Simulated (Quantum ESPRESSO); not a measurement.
# ordered Ga(1-x)Al(x)N in the cubic cell, stepped through the share x of Al, part 3 of 7

Aim: how the results for ordered Ga(1-x)Al(x)N in the cubic cell change with the share x of Al.

Quantum ESPRESSO 7.5; plane-wave DFT, LDA, GBRV ultrasoft pseudopotentials.

So far. Step 2 (Variable-cell relaxation, 0):  The last row is no step: it is a fresh SCF in the final cell with a new plane-wave basis, +1 meV from the row before.

### 4. Complex bands with pwcond.x, 0

Level of this step: complex band structure by pwcond; plane-wave DFT, LDA, GBRV ultrasoft pseudopotentials (Quantum ESPRESSO).

pwcond with ikind = 0 solves for the decaying states at each energy.

Input file m0.cbs.in:

```
&inputcond
  outdir = './out'
  prefixl = 'm0.scf'
  band_file = 'm0.cbs'
  ikind = 0
  ewind = 4.0
  epsproj = 1e-05
  nz1 = 7
  energy0 = 5.6
  denergy = -0.2
/
3
  0.00000000 0.00000000 1.00000000
  0.50000000 0.00000000 1.00000000
  0.50000000 0.50000000 1.00000000
34
```

Launch:

```
> OMP_NUM_THREADS=1 mpirun -n 4 pwcond.x -in m0.cbs.in > m0.cbs.out
```

The program printed:

```text
[banner, memory and clock lines left out]
Program PWCOND v.7.5 starts

          URL

     ./out/m0.scf.save/

     IMPORTANT: XC functional enforced from input :
     Exchange-correlation= PZ
                           (   1   1   0   0   0   0   0)
     Any further DFT definition will be discarded
     Please, verify this is what you really want

     Check: negative core charge=   -0.000002
     Reading collected, re-writing distributed wavefunctions

===== INPUT FILE containing the left lead =====

     GEOMETRY:

     lattice parameter (alat)  =       8.4272  a.u.
     the volume                =     598.4761 (a.u.)^3
     the cross section         =      71.0174 (a.u.)^2
     l of the unit cell        =       1.0000 (alat)
     number of atoms/cell      =            8
     number of atomic types    =            2

     crystal axes: (cart. coord. in units of alat)
               a(1) = (  1.0000  0.0000  0.0000 )
               a(2) = (  0.0000  1.0000  0.0000 )
               a(3) = (  0.0000  0.0000  1.0000 )

   Cartesian axes

     site n.     atom                  positions (alat units)
          1        Ga     tau(  1)=(  0.0000  0.0000  1.0000  )
          2        Ga     tau(  2)=(  0.5000  0.5000  1.0000  )
          3        Ga     tau(  3)=(  0.5000  0.0000  0.5000  )
          4        Ga     tau(  4)=(  0.0000  0.5000  0.5000  )
          5        N      tau(  5)=(  0.2500  0.2500  0.2500  )
          6        N      tau(  6)=(  0.7500  0.7500  0.2500  )
          7        N      tau(  7)=(  0.7500  0.2500  0.7500  )
          8        N      tau(  8)=(  0.2500  0.7500  0.7500  )

     nr1s                      =           36
     nr2s                      =           36
     nr3s                      =           36
     nr1sx                     =           36
     nr2sx                     =           36
     nr3sx                     =           36
     nr1                       =           40
     nr2                       =           40
     nr3                       =           40
     nr1x                      =           40
     nr2x                      =           40
     nr3x                      =           40

 _______________________________
  Radii of nonlocal spheres:

     type       ibeta     ang. mom.          radius (alat units)
       Ga         1         0                    0.2162
       Ga         2         0                    0.2162
       Ga         3         1                    0.2162
       Ga         4         1                    0.2162
       Ga         5         2                    0.2162
       Ga         6         2                    0.2162
       N          1         0                    0.1434
       N          2         0                    0.1434
       N          3         1                    0.1434
       N          4         1                    0.1434
----- General information -----

----- Complex band structure calculation -----

     nrx                       =           36
     nry                       =           36
     nz1                       =            7

     energy0               =         5.6E+00
     denergy               =        -2.0E-01
     nenergy               =         34
     ecut2d                =         4.0E+01
     ewind                 =         4.0E+00
     epsproj               =         1.0E-05

     number of k_|| points=    3
                       cryst. coord.
        k(    1) = (   0.0000000   0.0000000), wk =   0.3333333
        k(    2) = (   0.5000000   0.0000000), wk =   0.3333333
        k(    3) = (   0.5000000   0.5000000), wk =   0.3333333
----- Information about left lead -----

     nocros                   =           36
     noins                    =           68
     norb                     =          140
     norbf                    =          140
     nrz                      =           36

      iorb      type   ibeta   ang. mom.   m       position (alat)
        1        1       1        0        1   taunew(   1)=(  0.0000  0.0000  0.0000)
        2        1       2        0        1   taunew(   2)=(  0.0000  0.0000  0.0000)
        3        1       3        1        1   taunew(   3)=(  0.0000  0.0000  0.0000)
        4        1       3        1        2   taunew(   4)=(  0.0000  0.0000  0.0000)
        5        1       3        1        3   taunew(   5)=(  0.0000  0.0000  0.0000)
        6        1       4        1        1   taunew(   6)=(  0.0000  0.0000  0.0000)
        7        1       4        1        2   taunew(   7)=(  0.0000  0.0000  0.0000)
        8        1       4        1        3   taunew(   8)=(  0.0000  0.0000  0.0000)
        9        1       5        2        1   taunew(   9)=(  0.0000  0.0000  0.0000)
       10        1       5        2        2   taunew(  10)=(  0.0000  0.0000  0.0000)
       11        1       5        2        3   taunew(  11)=(  0.0000  0.0000  0.0000)
       12        1       5        2        4   taunew(  12)=(  0.0000  0.0000  0.0000)
       13        1       5        2        5   taunew(  13)=(  0.0000  0.0000  0.0000)
       14        1       6        2        1   taunew(  14)=(  0.0000  0.0000  0.0000)
       15        1       6        2        2   taunew(  15)=(  0.0000  0.0000  0.0000)
       16        1       6        2        3   taunew(  16)=(  0.0000  0.0000  0.0000)
       17        1       6        2        4   taunew(  17)=(  0.0000  0.0000  0.0000)
       18        1       6        2        5   taunew(  18)=(  0.0000  0.0000  0.0000)
       19        1       1        0        1   taunew(  19)=(  0.5000  0.5000  0.0000)
       20        1       2        0        1   taunew(  20)=(  0.5000  0.5000  0.0000)
       21        1       3        1        1   taunew(  21)=(  0.5000  0.5000  0.0000)
       22        1       3        1        2   taunew(  22)=(  0.5000  0.5000  0.0000)
       23        1       3        1        3   taunew(  23)=(  0.5000  0.5000  0.0000)
       24        1       4        1        1   taunew(  24)=(  0.5000  0.5000  0.0000)
       25        1       4        1        2   taunew(  25)=(  0.5000  0.5000  0.0000)
       26        1       4        1        3   taunew(  26)=(  0.5000  0.5000  0.0000)
       27        1       5        2        1   taunew(  27)=(  0.5000  0.5000  0.0000)
       28        1       5        2        2   taunew(  28)=(  0.5000  0.5000  0.0000)
       29        1       5        2        3   taunew(  29)=(  0.5000  0.5000  0.0000)
       30        1       5        2        4   taunew(  30)=(  0.5000  0.5000  0.0000)
       31        1       5        2        5   taunew(  31)=(  0.5000  0.5000  0.0000)
       32        1       6        2        1   taunew(  32)=(  0.5000  0.5000  0.0000)
[...]
67        1       6        2        2   taunew(  67)=(  0.5000  0.0000  0.5000)
       68        1       6        2        3   taunew(  68)=(  0.5000  0.0000  0.5000)
       69        1       6        2        4   taunew(  69)=(  0.5000  0.0000  0.5000)
       70        1       6        2        5   taunew(  70)=(  0.5000  0.0000  0.5000)
       71        1       1        0        1   taunew(  71)=(  0.0000  0.5000  0.5000)
       72        1       2        0        1   taunew(  72)=(  0.0000  0.5000  0.5000)
       73        1       3        1        1   taunew(  73)=(  0.0000  0.5000  0.5000)
       74        1       3        1        2   taunew(  74)=(  0.0000  0.5000  0.5000)
       75        1       3        1        3   taunew(  75)=(  0.0000  0.5000  0.5000)
       76        1       4        1        1   taunew(  76)=(  0.0000  0.5000  0.5000)
       77        1       4        1        2   taunew(  77)=(  0.0000  0.5000  0.5000)
       78        1       4        1        3   taunew(  78)=(  0.0000  0.5000  0.5000)
       79        1       5        2        1   taunew(  79)=(  0.0000  0.5000  0.5000)
       80        1       5        2        2   taunew(  80)=(  0.0000  0.5000  0.5000)
       81        1       5        2        3   taunew(  81)=(  0.0000  0.5000  0.5000)
       82        1       5        2        4   taunew(  82)=(  0.0000  0.5000  0.5000)
       83        1       5        2        5   taunew(  83)=(  0.0000  0.5000  0.5000)
       84        1       6        2        1   taunew(  84)=(  0.0000  0.5000  0.5000)
       85        1       6        2        2   taunew(  85)=(  0.0000  0.5000  0.5000)
       86        1       6        2        3   taunew(  86)=(  0.0000  0.5000  0.5000)
       87        1       6        2        4   taunew(  87)=(  0.0000  0.5000  0.5000)
       88        1       6        2        5   taunew(  88)=(  0.0000  0.5000  0.5000)
       89        2       1        0        1   taunew(  89)=(  0.7500  0.2500  0.7500)
       90        2       2        0        1   taunew(  90)=(  0.7500  0.2500  0.7500)
       91        2       3        1        1   taunew(  91)=(  0.7500  0.2500  0.7500)
       92        2       3        1        2   taunew(  92)=(  0.7500  0.2500  0.7500)
       93        2       3        1        3   taunew(  93)=(  0.7500  0.2500  0.7500)
       94        2       4        1        1   taunew(  94)=(  0.7500  0.2500  0.7500)
       95        2       4        1        2   taunew(  95)=(  0.7500  0.2500  0.7500)
       96        2       4        1        3   taunew(  96)=(  0.7500  0.2500  0.7500)
       97        2       1        0        1   taunew(  97)=(  0.2500  0.7500  0.7500)
       98        2       2        0        1   taunew(  98)=(  0.2500  0.7500  0.7500)
       99        2       3        1        1   taunew(  99)=(  0.2500  0.7500  0.7500)
      100        2       3        1        2   taunew( 100)=(  0.2500  0.7500  0.7500)
      101        2       3        1        3   taunew( 101)=(  0.2500  0.7500  0.7500)
      102        2       4        1        1   taunew( 102)=(  0.2500  0.7500  0.7500)
      103        2       4        1        2   taunew( 103)=(  0.2500  0.7500  0.7500)
      104        2       4        1        3   taunew( 104)=(  0.2500  0.7500  0.7500)
      105        1       1        0        1   taunew( 105)=(  0.0000  0.0000  1.0000)
      106        1       2        0        1   taunew( 106)=(  0.0000  0.0000  1.0000)
      107        1       3        1        1   taunew( 107)=(  0.0000  0.0000  1.0000)
      108        1       3        1        2   taunew( 108)=(  0.0000  0.0000  1.0000)
      109        1       3        1        3   taunew( 109)=(  0.0000  0.0000  1.0000)
      110        1       4        1        1   taunew( 110)=(  0.0000  0.0000  1.0000)
      111        1       4        1        2   taunew( 111)=(  0.0000  0.0000  1.0000)
      112        1       4        1        3   taunew( 112)=(  0.0000  0.0000  1.0000)
      113        1       5        2        1   taunew( 113)=(  0.0000  0.0000  1.0000)
      114        1       5        2        2   taunew( 114)=(  0.0000  0.0000  1.0000)
      115        1       5        2        3   taunew( 115)=(  0.0000  0.0000  1.0000)
      116        1       5        2        4   taunew( 116)=(  0.0000  0.0000  1.0000)
      117        1       5        2        5   taunew( 117)=(  0.0000  0.0000  1.0000)
      118        1       6        2        1   taunew( 118)=(  0.0000  0.0000  1.0000)
      119        1       6        2        2   taunew( 119)=(  0.0000  0.0000  1.0000)
      120        1       6        2        3   taunew( 120)=(  0.0000  0.0000  1.0000)
      121        1       6        2        4   taunew( 121)=(  0.0000  0.0000  1.0000)
      122        1       6        2        5   taunew( 122)=(  0.0000  0.0000  1.0000)
      123        1       1        0        1   taunew( 123)=(  0.5000  0.5000  1.0000)
      124        1       2        0        1   taunew( 124)=(  0.5000  0.5000  1.0000)
      125        1       3        1        1   taunew( 125)=(  0.5000  0.5000  1.0000)
      126        1       3        1        2   taunew( 126)=(  0.5000  0.5000  1.0000)
      127        1       3        1        3   taunew( 127)=(  0.5000  0.5000  1.0000)
      128        1       4        1        1   taunew( 128)=(  0.5000  0.5000  1.0000)
      129        1       4        1        2   taunew( 129)=(  0.5000  0.5000  1.0000)
      130        1       4        1        3   taunew( 130)=(  0.5000  0.5000  1.0000)
      131        1       5        2        1   taunew( 131)=(  0.5000  0.5000  1.0000)
      132        1       5        2        2   taunew( 132)=(  0.5000  0.5000  1.0000)
      133        1       5        2        3   taunew( 133)=(  0.5000  0.5000  1.0000)
      134        1       5        2        4   taunew( 134)=(  0.5000  0.5000  1.0000)
      135        1       5        2        5   taunew( 135)=(  0.5000  0.5000  1.0000)
      136        1       6        2        1   taunew( 136)=(  0.5000  0.5000  1.0000)
      137        1       6        2        2   taunew( 137)=(  0.5000  0.5000  1.0000)
      138        1       6        2        3   taunew( 138)=(  0.5000  0.5000  1.0000)
      139        1       6        2        4   taunew( 139)=(  0.5000  0.5000  1.0000)
      140        1       6        2        5   taunew( 140)=(  0.5000  0.5000  1.0000)
 ngper, shell number =          221          32
 ngper, n2d =          221         193
---  E-Ef =    5.6000000  k =    0.0000000   0.0000000
---  ie =          1  ik =          1
 Nchannels of the left tip =            2
 Right moving states:
   k1(2pi/a)   k2(2pi/a)   E-Ef (eV)
   0.3751094  -0.0000000   5.6000000
   0.3751094  -0.0000000   5.6000000
 Left moving states:
   k1(2pi/a)   k2(2pi/a)   E-Ef (eV)
  -0.3751095  -0.0000000   5.6000000
  -0.3751095  -0.0000000   5.6000000

---  E-Ef =    5.4000000  k =    0.0000000   0.0000000
---  ie =          2  ik =          1
 Nchannels of the left tip =            2
 Right moving states:
   k1(2pi/a)   k2(2pi/a)   E-Ef (eV)
   0.3506659  -0.0000000   5.4000000
   0.3506659  -0.0000000   5.4000000
 Left moving states:
   k1(2pi/a)   k2(2pi/a)   E-Ef (eV)
  -0.3506660  -0.0000000   5.4000000
  -0.3506660  -0.0000000   5.4000000
[... further energies and points left out ...]
---  E-Ef =   -0.8000000  k =    0.5000000   0.5000000
---  ie =         33  ik =          3
 Nchannels of the left tip =            0
 Right moving states:
   k1(2pi/a)   k2(2pi/a)   E-Ef (eV)
 Left moving states:
   k1(2pi/a)   k2(2pi/a)   E-Ef (eV)

---  E-Ef =   -1.0000000  k =    0.5000000   0.5000000
---  ie =         34  ik =          3
 Nchannels of the left tip =            0
 Right moving states:
   k1(2pi/a)   k2(2pi/a)   E-Ef (eV)
 Left moving states:
   k1(2pi/a)   k2(2pi/a)   E-Ef (eV)

Note: The following floating-point exceptions are signalling: IEEE_UNDERFLOW_FLAG
Note: The following floating-point exceptions are signalling: IEEE_UNDERFLOW_FLAG
Note: The following floating-point exceptions are signalling: IEEE_UNDERFLOW_FLAG
Note: The following floating-point exceptions are signalling: IEEE_UNDERFLOW_FLAG
```

The job ended after 8.6 min (4 MPI ranks of Arm Neoverse N1, shared host; peak memory 0.37 GiB; 34 min of CPU time).

K across = (0, 0) in the cell's reciprocal vectors; values within 0.0025 1/Å of each other count once, columns are sorted by size at each energy, a dash where no further value was kept. The Im kz of the slowest decaying states by energy, zero at the highest filled level of the SCF mesh:

| energy (eV) | decay 1 (Å⁻¹) | decay 2 (Å⁻¹) | decay 3 (Å⁻¹) |
| --- | --- | --- | --- |
| -1.00 | 0.386 | 0.473 | 0.913 |
| -0.80 | 0.391 | 0.487 | 0.887 |
| -0.60 | 0.395 | 0.498 | 0.861 |
| -0.40 | 0.397 | 0.508 | 0.836 |
| -0.20 | 0.397 | 0.516 | 0.81 |
| 0.00 | 0.013 | 0.021 | 0.396 |
| 0.20 | 0.093 | 0.208 | 0.393 |
| 0.40 | 0.123 | 0.288 | 0.388 |
| 0.60 | 0.139 | 0.346 | 0.383 |
| 0.80 | 0.148 | 0.376 | 0.393 |
| 1.00 | 0.15 | 0.367 | 0.432 |
| 1.20 | 0.146 | 0.357 | 0.465 |
| 1.40 | 0.135 | 0.345 | 0.493 |
| 1.60 | 0.114 | 0.331 | 0.519 |
| 1.80 | 0.078 | 0.316 | 0.525 |
| 2.00 | 0.298 | 0.489 | 0.536 |
| 2.20 | 0.278 | 0.451 | 0.533 |
| 2.40 | 0.254 | 0.408 | 0.529 |
| 2.60 | 0.226 | 0.36 | 0.524 |
| 2.80 | 0.192 | 0.303 | 0.519 |
| 3.00 | 0.147 | 0.231 | 0.512 |
| 3.20 | 0.075 | 0.117 | 0.505 |
| 3.40 | 0.497 | 0.652 | 1.08 |
| 3.60 | 0.488 | 0.66 | 1.05 |
| 3.80 | 0.478 | 0.667 | 1.01 |
| 4.00 | 0.467 | 0.673 | 0.975 |
| 4.20 | 0.455 | 0.678 | 0.938 |
| 4.40 | 0.442 | 0.682 | 0.9 |
| 4.60 | 0.427 | 0.685 | 0.861 |
| 4.80 | 0.117 | 0.411 | 0.688 |
| 5.00 | 0.166 | 0.394 | 0.689 |
| 5.20 | 0.198 | 0.374 | 0.69 |
| 5.40 | 0.221 | 0.352 | 0.684 |
| 5.60 | 0.238 | 0.327 | 0.632 |

K across = (1/2, 0) in the cell's reciprocal vectors; values within 0.0025 1/Å of each other count once, columns are sorted by size at each energy, a dash where no further value was kept. Table of Im kz of the slowest decaying states by energy, zero at the highest filled level of the SCF mesh:

| energy (eV) | decay 1 (Å⁻¹) | decay 2 (Å⁻¹) | decay 3 (Å⁻¹) |
| --- | --- | --- | --- |
| -1.00 | 0.281 | 1.01 | 1.69 |
| -0.60 | 0.266 | 0.35 | 0.95 |
| -0.40 | 0.327 | 0.375 | 0.921 |
| 0.00 | 0.413 | 0.867 | 1.55 |
| 0.20 | 0.43 | 0.446 | 0.841 |
| 0.60 | 0.453 | 0.498 | 0.796 |
| 0.80 | 0.461 | 0.518 | 0.776 |
| 1.20 | 0.471 | 0.55 | 0.741 |
| 1.60 | 0.474 | 0.572 | 0.71 |
| 1.80 | 0.473 | 0.58 | 0.697 |
| 2.20 | 0.463 | 0.592 | 0.672 |
| 2.40 | 0.456 | 0.596 | 0.661 |
| 2.80 | 0.433 | 0.6 | 0.641 |
| 3.00 | 0.417 | 0.6 | 0.631 |
| 3.40 | 0.378 | 0.599 | 0.613 |
| 3.80 | 0.323 | 0.594 | 0.991 |
| 4.00 | 0.286 | 0.584 | 0.591 |
| 4.40 | 0.18 | 0.564 | 0.582 |
| 4.60 | 0.066 | 0.552 | 0.578 |
| 5.00 | 0.527 | 0.567 | 0.714 |
| 5.20 | 0.513 | 0.561 | 0.652 |
| 5.60 | 0.481 | 0.503 | 0.549 |

K across = (1/2, 1/2) in the cell's reciprocal vectors; values within 0.0025 1/Å of each other count once, columns are sorted by size at each energy, a dash where no further value was kept. Table of Im kz of the slowest decaying states by energy, zero at the highest filled level of the SCF mesh:

| energy (eV) | decay 1 (Å⁻¹) | decay 2 (Å⁻¹) | decay 3 (Å⁻¹) |
| --- | --- | --- | --- |
| -1.00 | 0.047 | 0.05 | 0.235 |
| -0.60 | 0.196 | 0.721 | - |
| -0.40 | 0.234 | 0.791 | - |
| 0.00 | 0.288 | 0.874 | 1.41 |
| 0.20 | 0.308 | 0.9 | 1.38 |
| 0.60 | 0.34 | 0.936 | - |
| 0.80 | 0.353 | 0.949 | 1.29 |
| 1.20 | 0.371 | 0.966 | 1.24 |
| 1.60 | 0.381 | 0.975 | 1.18 |
| 1.80 | 0.384 | 0.977 | 1.16 |
| 2.20 | 0.384 | 0.978 | 1.10 |
| 2.40 | 0.381 | 0.977 | 1.08 |
| 2.80 | 0.369 | 0.971 | 1.02 |
| 3.00 | 0.36 | 0.968 | 0.999 |
| 3.40 | 0.333 | 0.946 | - |
| 3.80 | 0.294 | 0.893 | 0.945 |
| 4.00 | 0.268 | 0.866 | 0.938 |
| 4.40 | 0.191 | 0.81 | - |
| 4.60 | 0.127 | 0.782 | - |
| 5.00 | 0.724 | 0.892 | 2.12 |
| 5.20 | 0.693 | 0.881 | 2.12 |
| 5.60 | 0.629 | 0.857 | 2.11 |

(Part 3 of 7 ends here.)

[Logs are printed without paths, hosts, clocks, repeated set-up lines and the standing remarks that a program may print on its own settings, such as how far it seeks lower states.]

[Hosts, paths, dates, database ids (printed as entryN), source tags and the programs' standing remarks are cut or masked in the printed files.]

[Maps of the electrostatic potential energy from the unnamed code leave out the sawtooth potential of an applied field or a dipole correction, so their vacuum need not be flat; planar profiles and work functions include it.]
